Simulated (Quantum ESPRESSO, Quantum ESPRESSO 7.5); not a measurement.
**Complex bands of AlAs (zinc blende type) under compression and tension**

How does squeezing or stretching AlAs (zinc blende type) change its quality as a tunnel barrier?

Method: plane-wave DFT, PBE, GBRV ultrasoft pseudopotentials, in Quantum ESPRESSO 7.5.

### 1. The starting structure

It takes space group F-43m (No. 216, cubic). The conventional cell has a = 5.386 Å, b = 5.386 Å, c = 5.386 Å, α = 90.00°, β = 90.00°, γ = 90.00°. Nearest to Al lie 4 As at 2.33 Å. Nearest to As lie 4 Al at 2.33 Å. Farther neighbours are not listed.

Coordinates:

```cif
data_structure
_symmetry_space_group_name_H-M 'P 1'
_symmetry_Int_Tables_number 1
_cell_length_a 3.8085
_cell_length_b 3.8085
_cell_length_c 5.3860
_cell_angle_alpha 90.000
_cell_angle_beta 90.000
_cell_angle_gamma 90.000
_cell_volume 78.12
loop_
_atom_site_label
_atom_site_type_symbol
_atom_site_fract_x
_atom_site_fract_y
_atom_site_fract_z
_atom_site_occupancy
Al1 Al 0.00000 0.00000 0.00000 1
As2 As 0.50000 0.00000 0.25000 1
Al3 Al 0.50000 0.50000 0.50000 1
As4 As 0.00000 0.50000 0.75000 1
```

### 2. Ground state, a = 5.386 Å

pwcond needs a cell whose third axis lies along the current and stands perpendicular to the other two.

The input, a0.scf.in:

```
&control
  prefix = 'a0.scf'
  outdir = './out'
  pseudo_dir = './pseudo'
  calculation = 'scf'
  tprnfor = .true.
/
&system
  ibrav = 0
  nat = 4
  ntyp = 2
  ecutwfc = 40
  ecutrho = 200
  occupations = 'fixed'
  nbnd = 12
/
&electrons
  conv_thr = 1e-09
  mixing_beta = 0.6
  electron_maxstep = 120
/
ATOMIC_SPECIES
  Al  26.9815  al_pbe_v1.uspp.F.UPF
  As  74.9216  as_pbe_v1.uspp.F.UPF
CELL_PARAMETERS angstrom
  3.80847712347074 0.00000000000000 0.00000000000000
  0.00000000000000 3.80847712347074 0.00000000000000
  0.00000000000000 0.00000000000000 5.38600000000000
ATOMIC_POSITIONS crystal
  Al  0.000000000000 0.000000000000 0.000000000000
  As  0.500000000000 0.000000000000 0.250000000000
  Al  0.500000000000 0.500000000000 0.500000000000
  As  0.000000000000 0.500000000000 0.750000000000
K_POINTS automatic
  6 6 6 0 0 0
```

Command:

```sh
$ OMP_NUM_THREADS=1 mpirun -n 4 pw.x -nk 4 -in a0.scf.in > a0.scf.out
```

Output:

```text
Program PWSCF v.7.5 starts
[citation notice left out]

     Parallel version (MPI & OpenMP), running on       4 processor cores
     Number of MPI processes:                 4
     Threads/MPI process:                     1

     MPI processes distributed on     1 nodes
[...]
Current dimensions of program PWSCF are:
     Max number of different atomic species (ntypx) = 10
     Max number of k-points (npk) =  40000
     Max angular momentum in pseudopotentials (lmaxx) =  4
     Found identity + ( -0.5000 -0.5000 -0.5000) symmetry
     This is a supercell, fractional translations are disabled
     Message from routine setup:
     using ibrav=0 with symmetry is DISCOURAGED, use correct ibrav instead

     K-points division:     npool     =       4
     Subspace diagonalization in iterative solution of the eigenvalue problem:
     a serial algorithm will be used

     G-vector sticks info
     --------------------
     sticks:   dense  smooth     PW     G-vecs:    dense   smooth      PW
     Sum         829     665    197                25185    18073    3043

     Using Slab Decomposition

     bravais-lattice index     =            0
     lattice parameter (alat)  =       7.1970  a.u.
     unit-cell volume          =     527.1882 (a.u.)^3
     number of atoms/cell      =            4
     number of atomic types    =            2
     number of electrons       =        16.00
     number of Kohn-Sham states=           12
     kinetic-energy cutoff     =      40.0000  Ry
     charge density cutoff     =     200.0000  Ry
     scf convergence threshold =      1.0E-09
     mixing beta               =       0.6000
     number of iterations used =            8  plain     mixing
     Exchange-correlation= SLA  PW   PBE  PBE
                           (   1   4   3   4   0   0   0)

     celldm(1)=   7.196979  celldm(2)=   0.000000  celldm(3)=   0.000000
     celldm(4)=   0.000000  celldm(5)=   0.000000  celldm(6)=   0.000000

     crystal axes: (cart. coord. in units of alat)
               a(1) = (   1.000000   0.000000   0.000000 )
               a(2) = (   0.000000   1.000000   0.000000 )
               a(3) = (   0.000000   0.000000   1.414214 )

     reciprocal axes: (cart. coord. in units 2 pi/alat)
               b(1) = (  1.000000  0.000000  0.000000 )
               b(2) = (  0.000000  1.000000  0.000000 )
               b(3) = (  0.000000  0.000000  0.707107 )

     PseudoPot. # 1 for Al read from file:
     ./pseudo/al_pbe_v1.uspp.F.UPF
     Pseudo is Ultrasoft + core correction, Zval =  3.0
     Generated by new atomic code, or converted to UPF format
     Using radial grid of  893 points,  3 beta functions with:
                l(1) =   0
                l(2) =   1
                l(3) =   2
     Q(r) pseudized with  8 coefficients,  rinner =    0.900   0.900   0.900
                                                       0.900   0.900

     PseudoPot. # 2 for As read from file:
     ./pseudo/as_pbe_v1.uspp.F.UPF
     Pseudo is Ultrasoft + core correction, Zval =  5.0
     Generated by new atomic code, or converted to UPF format
     Using radial grid of  875 points,  6 beta functions with:
                l(1) =   0
                l(2) =   0
                l(3) =   1
                l(4) =   1
                l(5) =   2
                l(6) =   2
     Q(r) pseudized with  8 coefficients,  rinner =    1.300   1.300   1.300
                                                       1.300   1.300

     atomic species   valence    mass     pseudopotential
     Al                3.00    26.98150     Al( 1.00)
     As                5.00    74.92160     As( 1.00)

      8 Sym. Ops. (no inversion) found

   Cartesian axes

     site n.     atom                  positions (alat units)
         1        Al     tau(   1) = (   0.0000000   0.0000000   0.0000000  )
         2        As     tau(   2) = (   0.5000000   0.0000000   0.3535534  )
         3        Al     tau(   3) = (   0.5000000   0.5000000   0.7071068  )
         4        As     tau(   4) = (   0.0000000   0.5000000   1.0606602  )

     number of k points=    40
                       cart. coord. in units 2pi/alat
        k(    1) = (   0.0000000   0.0000000   0.0000000), wk =   0.0092593
        k(    2) = (   0.0000000   0.0000000   0.1178511), wk =   0.0185185
        k(    3) = (   0.0000000   0.0000000   0.2357023), wk =   0.0185185
        k(    4) = (   0.0000000   0.0000000  -0.3535534), wk =   0.0092593
        k(    5) = (   0.0000000   0.1666667   0.0000000), wk =   0.0370370
        k(    6) = (   0.0000000   0.1666667   0.1178511), wk =   0.0740741
        k(    7) = (   0.0000000   0.1666667   0.2357023), wk =   0.0740741
        k(    8) = (   0.0000000   0.1666667  -0.3535534), wk =   0.0370370
        k(    9) = (   0.0000000   0.3333333   0.0000000), wk =   0.0370370
        k(   10) = (   0.0000000   0.3333333   0.1178511), wk =   0.0740741
[...]
k(   40) = (  -0.5000000  -0.5000000  -0.3535534), wk =   0.0092593

     Dense  grid:    25185 G-vectors     FFT dimensions: (  36,  36,  45)

     Smooth grid:    18073 G-vectors     FFT dimensions: (  30,  30,  45)

     Estimated max dynamical RAM per process >      42.31 MB

     Estimated total dynamical RAM >     150.78 MB

     Initial potential from superposition of free atoms

     starting charge      15.9946, renormalised to      16.0000
     Starting wfcs are   16 randomized atomic wfcs

     total cpu time spent up to now is        1.6 secs

     per-process dynamical memory:    26.1 Mb

     Self-consistent Calculation

     iteration #  1     ecut=    40.00 Ry     beta= 0.60
     Davidson diagonalization with overlap
     ethr =  1.00E-02,  avg # of iterations =  3.3

     Threshold (ethr) on eigenvalues was too large:
     Diagonalizing with lowered threshold

     Davidson diagonalization with overlap
     ethr =  8.60E-04,  avg # of iterations =  1.1

     total cpu time spent up to now is        2.9 secs

     total energy              =     -94.02499197 Ry
     estimated scf accuracy    <       0.14036833 Ry

     iteration #  2     ecut=    40.00 Ry     beta= 0.60
[...]
total energy              =     -94.04230672 Ry
     estimated scf accuracy    <       0.00883732 Ry

     iteration #  3     ecut=    40.00 Ry     beta= 0.60
[...]
total energy              =     -94.04290660 Ry
     estimated scf accuracy    <       0.00091799 Ry

     iteration #  4     ecut=    40.00 Ry     beta= 0.60
[...]
total energy              =     -94.04297235 Ry
     estimated scf accuracy    <       0.00001878 Ry

     iteration #  5     ecut=    40.00 Ry     beta= 0.60
[...]
total energy              =     -94.04299398 Ry
     estimated scf accuracy    <       0.00000195 Ry

     iteration #  6     ecut=    40.00 Ry     beta= 0.60
[...]
total energy              =     -94.04299501 Ry
     estimated scf accuracy    <       0.00000008 Ry

     iteration #  7     ecut=    40.00 Ry     beta= 0.60
[...]
total energy              =     -94.04299507 Ry
     estimated scf accuracy    <       0.00000004 Ry

     iteration #  8     ecut=    40.00 Ry     beta= 0.60
[...]
End of self-consistent calculation

          k = 0.0000 0.0000 0.0000 (  2245 PWs)   bands (ev):

    -6.4122  -3.9003   0.3760   3.8515   3.8515   6.4054   6.4055   6.4055
     7.5312   8.6542   9.6656  10.9259

          k = 0.0000 0.0000 0.1179 (  2265 PWs)   bands (ev):

    -6.3021  -4.1948   0.8001   3.9630   3.9630   5.7051   6.1046   6.1046
     7.7242   8.8318  10.3960  10.5835

          k = 0.0000 0.0000 0.2357 (  2248 PWs)   bands (ev):

    -5.9784  -4.8227   1.8083   4.2906   4.2906   4.4129   5.4644   5.4644
     8.2534   9.3972   9.8056  11.2382

          k = 0.0000 0.0000-0.3536 (  2236 PWs)   bands (ev):

    -5.4657  -5.4657   3.0668   3.0668   4.8107   4.8107   4.8107   4.8107
     8.9869   8.9870  10.3779  10.3780

          k = 0.0000 0.1667 0.0000 (  2267 PWs)   bands (ev):

    -6.1939  -3.8909   0.5491   2.8350   4.0494   4.8903   5.7854   6.3434
     8.1467  10.1207  10.4276  10.9967

          k = 0.0000 0.1667 0.1179 (  2264 PWs)   bands (ev):

    -6.0879  -4.1397   0.8154   3.0828   4.1553   4.1739   6.0974   6.0975
     8.3330   9.9542  10.2679  11.4230

[...]
highest occupied, lowest unoccupied level (ev):     6.4055    7.5312

!    total energy              =     -94.04299508 Ry
     estimated scf accuracy    <          9.1E-10 Ry

     The total energy is the sum of the following terms:
     one-electron contribution =      10.59897500 Ry
     hartree contribution      =       2.88839531 Ry
     xc contribution           =     -72.17130817 Ry
     ewald contribution        =     -35.35905721 Ry

     convergence has been achieved in   8 iterations

     Forces acting on atoms (cartesian axes, Ry/au):

     atom    1 type  1   force =     0.00000000    0.00000000    0.00000000
     atom    2 type  2   force =     0.00000000    0.00000000    0.00000302
     atom    3 type  1   force =     0.00000000    0.00000000    0.00000000
     atom    4 type  2   force =     0.00000000    0.00000000   -0.00000302

     Total force =     0.000004     Total SCF correction =     0.000005
     SCF correction compared to forces is large: reduce conv_thr to get better values

[...]
=------------------------------------------------------------------------------=
   JOB DONE.
=------------------------------------------------------------------------------=
```

The job ended after 9 s (4 MPI ranks of Intel Xeon at 2.70GHz, shared host; peak memory 0.34 GiB).

This step gave:

```
free energy                          : -1279.5201 eV
valence top, on the run's zero       : 6.406 eV
conduction bottom, on the run's zero : 7.531 eV
gap by band count                    : 1.126 eV
```

[end of part 1 of 4]

[Logs are printed without paths, hosts, clocks, repeated set-up lines and the standing remarks that a program may print on its own settings, such as how far it seeks lower states.]

[Hosts, paths, dates, database ids (printed as entryN), source tags and the programs' standing remarks are cut or masked in the printed files.]

[Maps of the electrostatic potential energy from the unnamed code leave out the sawtooth potential of an applied field or a dipole correction, so their vacuum need not be flat; planar profiles and work functions include it.]
